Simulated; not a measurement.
# How fast states decay through BaGa2GeSe3S3, part 2 of 2

A new crystal, BaGa2GeSe3S3: structure, gap and complex bands. It is built by putting Se for part of the S in the BaGa2GeS6 structure of space group P1, with the volume rescaled by atomic radii. The parent structure comes from the Materials Project.

PBE DFT, plane waves, PAW files (the session's first sound run).

So far. Step 2 (Cell and atoms at rest): The largest force component on a free atom ends at 0.0079 eV/Å.

The structure was built from a prototype and need not be the compound's stable phase.

**3. Band edges**

The energy window and the wavevectors of the next steps follow from the band edges, so these are searched first, off the mesh as well.

input.yaml reads:

```yaml
crystal:
  lattice:
    - [6.472166446, 0.0004328387, -0.1564306311]
    - [-1.1108530699, 6.4341660632, 0.0393588668]
    - [-1.4153224883, -1.4178029687, 6.3378270009]
  atoms:
    - { symbol: Ba, position: [0.0413478875, 0.0594235317, 0.0762646574] }
    - { symbol: Ga, position: [0.5150968388, 0.6751020032, 0.2439911117] }
    - { symbol: Ga, position: [0.2546307069, 0.5307419164, 0.6667402987] }
    - { symbol: Ge, position: [0.6755391597, 0.2401684749, 0.5172709584] }
    - { symbol: S, position: [0.9415126443, 0.4588478698, 0.7858321727] }
    - { symbol: S, position: [0.7996548114, 0.9357018059, 0.4816213251] }
    - { symbol: S, position: [0.4735690087, 0.7994402176, 0.9372447238] }
    - { symbol: Se, position: [0.3415926543, 0.1789506983, 0.6112079112] }
    - { symbol: Se, position: [0.6052544012, 0.3241431264, 0.1759652462] }
    - { symbol: Se, position: [0.1666408871, 0.6123203557, 0.3187015947] }
kpoints:
  mp_grid: { grid: [4, 4, 4] }
  band_path: { path: [VBM, CBM], npoints: 30 }
scf:
  occupations: { method: fixed }
hamiltonian:
  xc: pbe
output:
  eigenvalues: true
  write_potential: true
  write_density: true
  volumetric_format: npy
```

Started as:

```console
$ dft run input.yaml --threads 2 --pin off --max-ram 4096MiB --backend cpu --events-out ev --progress --plain --runs-dir out
```

Numbers of over 12 decimals in the logs are rounded to 6 here.

The log of the run:

```text
[...]
Crystal: 10 atoms, lattice volume = 262.619 Å³
Basis set: ecut = 420 eV, 5113 PW (Γ)
Bands: 70, of which v1, the nominal top of the filled ones, is band 58 counted from 1 (57 counted from 0)
Symmetry: 1 space group operations
[...]
k-points: 36 of 64 (time reversal used)
[...]
SCF iter   1: F=—  HF=-36932.770004 eV  |F-HF|=—  |Δ(HF+E_count)|=         —  Δρ=9.82e-4  dr2=3.09e-3  ethr=1.77e-3  ⟨swp⟩=4.4  Hψ=8311  notcnv=0  defer=340
[...]
SCF iter   7: F=-36932.769381 eV  HF=-36932.769381 eV  |F-HF|=7.60e-8  |Δ(HF+E_count)|=   2.49e-7  Δρ=5.04e-6  dr2=6.78e-8  ethr=8.62e-11  ⟨swp⟩=11.7  Hψ=12114  notcnv=0
SCF 1 converged in 7 iterations: F = -36932.769381 eV  dr2 = 6.78e-8
[...]
NSCF: frozen V_eff on 112 k-points
[...]
SCF converged after 7 iterations
Free energy (F): -36932.769381 eV
[...]
Internal energy: -36932.769381 eV  (E = F + TS)
E sigma→0 (E₀):  -36932.769381 eV
Fermi energy:    5.957183 eV
[...]
--- Band table (eV; the first three rows and the last of 36) ---
  k-point 0: bands = [... 54 lower, 4.9974, 5.5543, 5.6328, 5.8593, 7.9657, 9.1673, 9.7282, 10.3478, ... 8 higher]
  k-point 1: bands = [... 54 lower, 5.1451, 5.2926, 5.6161, 5.7375, 8.3583, 8.7855, 9.4444, 9.9604, ... 8 higher]
  k-point 2: bands = [... 54 lower, 5.2374, 5.5187, 5.5306, 5.7085, 8.2670, 9.0109, 9.3112, 9.6519, ... 8 higher]
  k-point 35: bands = [... 54 lower, 4.9248, 4.9978, 5.4331, 5.5799, 8.1442, 8.7988, 8.8972, 9.7226, ... 8 higher]
```

The job ended after 6.5 min (2 threads of Arm Neoverse V1, shared host; peak memory 1.2 GiB; 13 min of CPU time).

Reading the cycles: dr2 is the Hartree energy of the density residual (eV), the measure of convergence; HF is the Harris–Foulkes estimate of the energy, which meets the free energy F at convergence.

This step gave:

```
free energy         : -36932.7694 eV
Fermi energy        : 5.957 eV
gap on the k-mesh   : 2.009 eV
gap on path         : 2.003 eV, by band count; negative where bands overlap
direct gap on path  : 2.106 eV
edge places on path : 0, 0.5554 1/A along the path
```

Electronic bands along the path, in eV, zero at the Fermi level (highest filled level under fixed occupations); v1 is the highest filled band, c1 the lowest empty one:

```csv
point,v4,v3,v2,v1,c1,c2,c3,c4
VBM,-0.89,-0.77,-0.48,0.01,2.40,2.97,3.41,3.76
halfway,-0.87,-0.63,-0.39,-0.30,2.37,2.89,3.48,4.24
CBM,-0.96,-0.40,-0.32,-0.10,2.01,3.21,3.77,4.39
```

The searched edges give 2.00 eV, against 2.01 eV on the mesh.

**4. Complex bands**

This step: PBE DFT, plane waves, PAW files; complex bands by layer matching along the plane's normal.

The same crystal is laid in a cell whose first two vectors span the (001) plane (indices of the standard conventional cell, whose axes can be ordered otherwise than in the bulk input). At fixed energy and wavevector in the plane the solver finds all kz, real and complex. A few wavevectors are listed, (0, 0) and (0.2708, 0.276) in units of the plane's reciprocal vectors; the slowest state needn't be among them.

Changes to input.yaml since step 3:

```diff
@@ -2,5 +2,5 @@
   lattice:
-    - [6.472166446, 0.0004328387, -0.1564306311]
-    - [-1.1108530699, 6.4341660632, 0.0393588668]
-    - [-1.4153224883, -1.4178029687, 6.3378270009]
+    - [6.474056629, 0.0, 0.0]
+    - [-1.111049587, 6.434252514, 0.0]
+    - [-1.568143014, -1.405446764, 6.304522264]
   atoms:
@@ -18,3 +18,2 @@
   mp_grid: { grid: [4, 4, 4] }
-  band_path: { path: [VBM, CBM], npoints: 30 }
 scf:
@@ -25,4 +24,6 @@
   eigenvalues: true
-  write_potential: true
-  write_density: true
-  volumetric_format: npy
+  transmission:
+    leads: [[0, 0]]
+    kpoints: [[0.0, 0.0], [0.2708, 0.276]]
+    e_range: [-1.0, 3.0]
+    de: 0.08
```

The log of the run:

```text
[...]
Crystal: 10 atoms, lattice volume = 262.619 Å³
Basis set: ecut = 420 eV, 5113 PW (Γ)
Bands: 70, of which v1, the nominal top of the filled ones, is band 58 counted from 1 (57 counted from 0)
Symmetry: 1 space group operations
[...]
k-points: 36 of 64 (time reversal used)
[...]
SCF iter   1: F=—  HF=-36932.769933 eV  |F-HF|=—  |Δ(HF+E_count)|=         —  Δρ=9.82e-4  dr2=3.08e-3  ethr=1.77e-3  ⟨swp⟩=4.4  Hψ=8321  notcnv=0  defer=341
[...]
SCF iter   7: F=-36932.769381 eV  HF=-36932.769381 eV  |F-HF|=7.50e-8  |Δ(HF+E_count)|=   2.45e-7  Δρ=5.04e-6  dr2=6.78e-8  ethr=8.62e-11  ⟨swp⟩=11.7  Hψ=12113  notcnv=0
SCF 1 converged in 7 iterations: F = -36932.769381 eV  dr2 = 6.78e-8
[...]
transmission: 8 of 16 steps passed
transmission: 16 of 16 steps passed
SCF converged after 7 iterations
Free energy (F): -36932.769381 eV
[...]
Internal energy: -36932.769381 eV  (E = F + TS)
E sigma→0 (E₀):  -36932.769381 eV
Fermi energy:    5.957183 eV
[...]
--- Band table (eV; the first three rows and the last of 36) ---
  k-point 0: bands = [... 54 lower, 4.9974, 5.5543, 5.6328, 5.8593, 7.9657, 9.1673, 9.7282, 10.3478, ... 8 higher]
  k-point 1: bands = [... 54 lower, 5.1451, 5.2926, 5.6161, 5.7375, 8.3583, 8.7855, 9.4444, 9.9604, ... 8 higher]
  k-point 2: bands = [... 54 lower, 5.2374, 5.5187, 5.5306, 5.7085, 8.2670, 9.0109, 9.3112, 9.6519, ... 8 higher]
  k-point 35: bands = [... 54 lower, 4.9248, 4.9978, 5.4331, 5.5799, 8.1442, 8.7988, 8.8972, 9.7226, ... 8 higher]
--- Transmission ---
  basis      : 357 plane waves across, 8 finite elements along
  points     : 2, as listed
  energies   : 51 from -1.000000 to 3.000000 eV about the Fermi level, 0.080000 eV apart; the leads are filled to 1.004257 eV, and channels, transmission and decay are at 1.000000 eV
  crystal 0  : S3Ba1Se3Ga2Ge1, at the sites [0, 0], period 6.3045 Å: whole cells are its period
    offset         : up to 0.0000 Å between an atom of the period and one for which it stands
    channels       : 0.000000e0 a spin
    conductance    : none, the energies end too early or step too widely for 300 K: set another output.transmission.e_range or a lower de, or, where they end at an eighth of basis.ecutwfc, a higher one
    slowest decay  : 0.1765 /Å at (0.0000, 0.0000)
```

It took 3.4 min on 2 threads; peak memory 1.5 GiB; 6 min of CPU time.

Numbers from this step:

| Quantity | Value |
| --- | --- |
| level to which the leads are filled | 1.004 eV from the Fermi level |
| decay constant at the filling level, zone centre | 0.1765 Å⁻¹ |
| decay constant at the filling level, slowest listed point | 0.1765 Å⁻¹ |

K parallel (0, 0); values up to 1.5 1/Å, a degenerate pair printed once or twice; energies at which all values exceed this have no row. The Im kz of the slowest decaying states by energy, zero at the highest filled level on the SCF mesh:

```csv
energy (eV),decay 1 (Å⁻¹),decay 2 (Å⁻¹),decay 3 (Å⁻¹),decay 4 (Å⁻¹)
-1.00,0.0226,0.0792,0.184,0.240
-0.84,0.0699,0.164,0.249,0.285
-0.68,0.0190,0.0974,0.258,0.278
-0.52,0.181,0.233,0.268,0.358
-0.36,0.0993,0.113,0.258,0.298
-0.20,0.121,0.160,0.252,0.301
-0.04,0.0906,0.192,0.317,0.346
0.12,0.133,0.213,0.304,0.411
0.28,0.152,0.228,0.292,0.418
0.44,0.164,0.238,0.290,0.421
0.60,0.172,0.246,0.288,0.422
0.76,0.176,0.250,0.287,0.421
0.92,0.177,0.252,0.284,0.418
1.08,0.175,0.252,0.280,0.413
1.24,0.170,0.250,0.275,0.406
1.40,0.161,0.246,0.269,0.397
1.56,0.147,0.238,0.261,0.387
1.72,0.125,0.228,0.253,0.375
1.88,0.0895,0.212,0.242,0.361
2.04,0.187,0.229,0.344,0.614
2.20,0.139,0.215,0.325,0.580
2.36,0.201,0.302,0.558,0.596
2.52,0.0868,0.207,0.275,0.540
2.68,0.0832,0.219,0.249,0.523
2.84,0.223,0.224,0.507,0.507
3.00,0.189,0.225,0.479,0.490
```

K parallel (0.2708, 0.276); values up to 1.5 1/Å, a degenerate pair printed once or twice; energies at which all values exceed this have no row. Im kz of the slowest decaying states against energy, zero at the highest filled level on the SCF mesh:

```csv
energy (eV),decay 1 (Å⁻¹),decay 2 (Å⁻¹),decay 3 (Å⁻¹),decay 4 (Å⁻¹)
-1.0000,0.0474,0.151,0.171,0.201
-0.7600,0.139,0.141,0.148,0.178
-0.5200,0.0816,0.0898,0.140,0.299
-0.2800,0.184,0.196,0.226,0.334
-0.0400,0.217,0.239,0.342,0.360
0.2800,0.194,0.240,0.249,0.332
0.5200,0.231,0.244,0.255,0.330
0.7600,0.245,0.250,0.254,0.330
1.0000,0.243,0.247,0.262,0.328
1.2400,0.235,0.235,0.267,0.324
1.4800,0.216,0.223,0.268,0.319
1.7200,0.188,0.202,0.266,0.312
1.9600,0.138,0.168,0.261,0.303
2.2800,0.240,0.287,0.306,0.306
2.5200,0.105,0.107,0.206,0.271
2.7600,0.115,0.148,0.168,0.229
3.0000,0.143,0.172,0.218,0.238
```

At the listed wavevectors the last open channel is at -0.04 eV and the next at +2.04 eV on the grid. At +1.00 eV, the grid energy nearest the filling level (the middle of the gap on the SCF mesh), the slowest state at the listed wavevectors decays with κ = 0.176 Å⁻¹, its amplitude falling by e over 5.7 Å. Through 1 nm of this crystal that state's transmission falls by exp(−2 × 0.176 Å⁻¹ × 10 Å) = 0.029.

**5. Band edges at another level**

This step: PBEsol DFT, plane waves, PAW files.

The edges again with PBEsol, at the same atoms.

Changes to input.yaml since step 4:

```diff
@@ -2,5 +2,5 @@
   lattice:
-    - [6.474056629, 0.0, 0.0]
-    - [-1.111049587, 6.434252514, 0.0]
-    - [-1.568143014, -1.405446764, 6.304522264]
+    - [6.472166446, 0.0004328387, -0.1564306311]
+    - [-1.1108530699, 6.4341660632, 0.0393588668]
+    - [-1.4153224883, -1.4178029687, 6.3378270009]
   atoms:
@@ -18,2 +18,3 @@
   mp_grid: { grid: [4, 4, 4] }
+  band_path: { path: [VBM, CBM], npoints: 30 }
 scf:
@@ -21,9 +22,4 @@
 hamiltonian:
-  xc: pbe
+  xc: pbesol
 output:
   eigenvalues: true
-  transmission:
-    leads: [[0, 0]]
-    kpoints: [[0.0, 0.0], [0.2708, 0.276]]
-    e_range: [-1.0, 3.0]
-    de: 0.08
```

The log of the run:

```text
[...]
Crystal: 10 atoms, lattice volume = 262.619 Å³
Basis set: ecut = 420 eV, 5113 PW (Γ)
Bands: 70, of which v1, the nominal top of the filled ones, is band 58 counted from 1 (57 counted from 0)
Symmetry: 1 space group operations
[...]
k-points: 36 of 64 (time reversal used)
[...]
SCF iter   1: F=—  HF=-36538.538629 eV  |F-HF|=—  |Δ(HF+E_count)|=         —  Δρ=3.60e-3  dr2=5.39e-2  ethr=1.77e-3  ⟨swp⟩=4.4  Hψ=8644  notcnv=0  defer=343
[...]
SCF iter   8: F=-36538.525146 eV  HF=-36538.525146 eV  |F-HF|=3.38e-8  |Δ(HF+E_count)|=   3.75e-7  Δρ=2.95e-6  dr2=3.10e-8  ethr=8.62e-11  ⟨swp⟩=11.7  Hψ=11588  notcnv=0
SCF 1 converged in 8 iterations: F = -36538.525146 eV  dr2 = 3.10e-8
[...]
SCF converged after 8 iterations
Free energy (F): -36538.525146 eV
[...]
Internal energy: -36538.525146 eV  (E = F + TS)
E sigma→0 (E₀):  -36538.525146 eV
Fermi energy:    5.848319 eV
[...]
--- Band table (eV; the first three rows and the last of 36) ---
  k-point 0: bands = [... 54 lower, 4.8793, 5.4426, 5.5211, 5.7486, 7.7647, 9.0065, 9.5716, 10.1695, ... 8 higher]
  k-point 1: bands = [... 54 lower, 5.0229, 5.1768, 5.5056, 5.6256, 8.1941, 8.6045, 9.2667, 9.7648, ... 8 higher]
  k-point 2: bands = [... 54 lower, 5.1182, 5.4075, 5.4178, 5.5986, 8.0984, 8.8462, 9.1299, 9.4653, ... 8 higher]
  k-point 35: bands = [... 54 lower, 4.8061, 4.8806, 5.3158, 5.4608, 7.9763, 8.6176, 8.7156, 9.5301, ... 8 higher]
```

It took 6.3 min on 2 threads; peak memory 1.2 GiB.

This step gave:

```
free energy         : -36538.5251 eV
Fermi energy        : 5.848 eV
gap on the k-mesh   : 1.916 eV
gap on path         : 1.911 eV, by band count; negative where bands overlap
direct gap on path  : 2.016 eV
edge places on path : 0, 0.5517 1/A along the path
```

Electronic bands along the path, in eV, zero at the Fermi level (highest filled level under fixed occupations); v1 is the highest filled band, c1 the lowest empty one:

```csv
point,v4,v3,v2,v1,c1,c2,c3,c4
VBM,-0.90,-0.78,-0.48,0.01,2.35,2.90,3.36,3.69
halfway,-0.87,-0.63,-0.40,-0.31,2.32,2.82,3.41,4.16
CBM,-0.97,-0.41,-0.33,-0.10,1.92,3.16,3.72,4.32
```

The searched edges give 1.91 eV, against 1.92 eV on the mesh.

**6. Complex bands at another level**

This step: PBEsol DFT, plane waves, PAW files; complex bands by layer matching along the plane's normal.

The complex bands at that level, over its own gap, at (0, 0) and (0.2708, 0.2708).

Changes to input.yaml since step 5:

```diff
@@ -2,5 +2,5 @@
   lattice:
-    - [6.472166446, 0.0004328387, -0.1564306311]
-    - [-1.1108530699, 6.4341660632, 0.0393588668]
-    - [-1.4153224883, -1.4178029687, 6.3378270009]
+    - [6.474056629, 0.0, 0.0]
+    - [-1.111049587, 6.434252514, 0.0]
+    - [-1.568143014, -1.405446764, 6.304522264]
   atoms:
@@ -18,3 +18,2 @@
   mp_grid: { grid: [4, 4, 4] }
-  band_path: { path: [VBM, CBM], npoints: 30 }
 scf:
@@ -25 +24,6 @@
   eigenvalues: true
+  transmission:
+    leads: [[0, 0]]
+    kpoints: [[0.0, 0.0], [0.2708, 0.2708]]
+    e_range: [-1.0, 2.91]
+    de: 0.08
```

The log of the run:

```text
[...]
Crystal: 10 atoms, lattice volume = 262.619 Å³
Basis set: ecut = 420 eV, 5113 PW (Γ)
Bands: 70, of which v1, the nominal top of the filled ones, is band 58 counted from 1 (57 counted from 0)
Symmetry: 1 space group operations
[...]
k-points: 36 of 64 (time reversal used)
[...]
SCF iter   1: F=—  HF=-36538.538630 eV  |F-HF|=—  |Δ(HF+E_count)|=         —  Δρ=3.60e-3  dr2=5.39e-2  ethr=1.77e-3  ⟨swp⟩=4.4  Hψ=8644  notcnv=0  defer=343
[...]
SCF iter   8: F=-36538.525146 eV  HF=-36538.525146 eV  |F-HF|=3.38e-8  |Δ(HF+E_count)|=   3.75e-7  Δρ=2.95e-6  dr2=3.10e-8  ethr=8.62e-11  ⟨swp⟩=11.7  Hψ=11593  notcnv=0
SCF 1 converged in 8 iterations: F = -36538.525146 eV  dr2 = 3.10e-8
[...]
transmission: 8 of 16 steps passed
transmission: 16 of 16 steps passed
SCF converged after 8 iterations
Free energy (F): -36538.525146 eV
[...]
Internal energy: -36538.525146 eV  (E = F + TS)
E sigma→0 (E₀):  -36538.525146 eV
Fermi energy:    5.848319 eV
[...]
--- Band table (eV; the first three rows and the last of 36) ---
  k-point 0: bands = [... 54 lower, 4.8793, 5.4426, 5.5211, 5.7486, 7.7647, 9.0065, 9.5716, 10.1695, ... 8 higher]
  k-point 1: bands = [... 54 lower, 5.0229, 5.1768, 5.5056, 5.6256, 8.1941, 8.6045, 9.2667, 9.7648, ... 8 higher]
  k-point 2: bands = [... 54 lower, 5.1182, 5.4075, 5.4178, 5.5986, 8.0984, 8.8462, 9.1299, 9.4653, ... 8 higher]
  k-point 35: bands = [... 54 lower, 4.8061, 4.8806, 5.3158, 5.4608, 7.9763, 8.6176, 8.7156, 9.5301, ... 8 higher]
--- Transmission ---
  basis      : 357 plane waves across, 8 finite elements along
  points     : 2, as listed
[...]
channels       : 0.000000e0 a spin
[...]
slowest decay  : 0.1694 /Å at (0.0000, 0.0000)
```

It took 2.7 min on 2 threads; peak memory 1.8 GiB.

Numbers from this step:

```
level to which the leads are filled                       : 0.9582 eV from the Fermi level
decay constant at the filling level, zone centre          : 0.1694 Å⁻¹
decay constant at the filling level, slowest listed point : 0.1694 Å⁻¹
```

K parallel (0, 0); values up to 1.5 1/Å, a degenerate pair printed once or twice; energies at which all values exceed this have no row. Table of Im kz of the slowest decaying states by energy, zero at the highest filled level on the SCF mesh:

```csv
energy (eV),decay 1 (Å⁻¹),decay 2 (Å⁻¹),decay 3 (Å⁻¹),decay 4 (Å⁻¹)
-1.00,0.0277,0.0694,0.182,0.237
-0.84,0.0687,0.159,0.245,0.280
-0.60,0.151,0.259,0.261,0.364
-0.44,0.0113,0.0687,0.225,0.267
-0.20,0.120,0.158,0.248,0.296
-0.04,0.0895,0.189,0.313,0.336
0.12,0.130,0.210,0.300,0.402
0.36,0.154,0.230,0.286,0.411
0.52,0.163,0.238,0.285,0.413
0.76,0.169,0.246,0.282,0.412
0.92,0.169,0.247,0.279,0.408
1.08,0.166,0.247,0.275,0.402
1.32,0.154,0.242,0.266,0.390
1.48,0.141,0.235,0.259,0.380
1.72,0.104,0.219,0.246,0.362
1.88,0.0477,0.200,0.234,0.347
2.04,0.170,0.222,0.329,0.598
2.28,0.201,0.297,0.556,0.607
2.44,0.0772,0.204,0.269,0.537
2.68,0.0618,0.218,0.231,0.511
2.84,0.204,0.219,0.494,0.494
```

K parallel (0.2708, 0.2708); values up to 1.5 1/Å, a degenerate pair printed once or twice; energies at which all values exceed this have no row. Table of Im kz of the slowest decaying states by energy, zero at the highest filled level on the SCF mesh:

```csv
energy (eV),decay 1 (Å⁻¹),decay 2 (Å⁻¹),decay 3 (Å⁻¹),decay 4 (Å⁻¹)
-1.00,0.0437,0.148,0.191,0.198
-0.84,0.0677,0.105,0.154,0.155
-0.68,0.0996,0.141,0.146,0.200
-0.52,0.0691,0.0855,0.134,0.298
-0.36,0.0661,0.124,0.178,0.180
-0.20,0.173,0.223,0.260,0.340
-0.04,0.213,0.237,0.334,0.360
0.04,0.0815,0.226,0.236,0.349
0.20,0.170,0.236,0.240,0.334
0.36,0.206,0.239,0.247,0.330
0.52,0.227,0.241,0.249,0.328
0.68,0.241,0.241,0.248,0.327
0.84,0.240,0.245,0.251,0.326
1.00,0.237,0.239,0.257,0.324
1.16,0.231,0.233,0.261,0.322
1.32,0.220,0.225,0.263,0.319
1.48,0.205,0.215,0.263,0.315
1.64,0.186,0.201,0.261,0.310
1.80,0.159,0.182,0.258,0.305
1.88,0.140,0.169,0.256,0.301
2.04,0.0738,0.133,0.251,0.294
2.20,0.0416,0.238,0.286,0.301
2.36,0.0363,0.0397,0.210,0.276
2.52,0.111,0.118,0.194,0.254
2.68,0.112,0.142,0.170,0.223
2.84,0.0716,0.0898,0.134,0.185
```

At the listed wavevectors the last open channel is at -0.04 eV and the next at +1.96 eV on the grid. At +0.92 eV, the grid energy nearest the filling level (the middle of the gap on the SCF mesh), the slowest state at the listed wavevectors decays with κ = 0.169 Å⁻¹, its amplitude falling by e over 5.9 Å; the first such run, plane (001), gave 0.176 Å⁻¹.

**7. Results**

```
band gap                                         : 2.00 eV
least decay constant at mid-gap, normal to (001) : 0.176 Å⁻¹
least decay constant, PBEsol                     : 0.169 Å⁻¹
```

With PBE, the slowest decay at the wavevectors tried is κ = 0.176 Å⁻¹, normal to (001). Through such a film the transmission near mid-gap falls as exp(−2κd), a factor of ten every 6.5 Å. A free electron under a barrier of half the gap would need a mass of 0.12 mₑ to decay at this rate. With PBEsol the gap goes from 2.00 to 1.91 eV and the decay constant, over the first 2 listed wavevectors (which shift with the band edges), from 0.176 to 0.169 Å⁻¹. The compound is made up by substitution; its stability against other phases and against distortions of the cell's symmetry was not tested. A semilocal functional narrows gaps, so real decay constants are likely larger.

[Logs are printed without paths, hosts, clocks, repeated set-up lines and the standing remarks that a program may print on its own settings, such as how far it seeks lower states.]

[Hosts, paths, dates, database ids (printed as entryN), source tags and the programs' standing remarks are cut or masked in the printed files.]

[New means built here by substitution; the compound itself may be known and measured.]
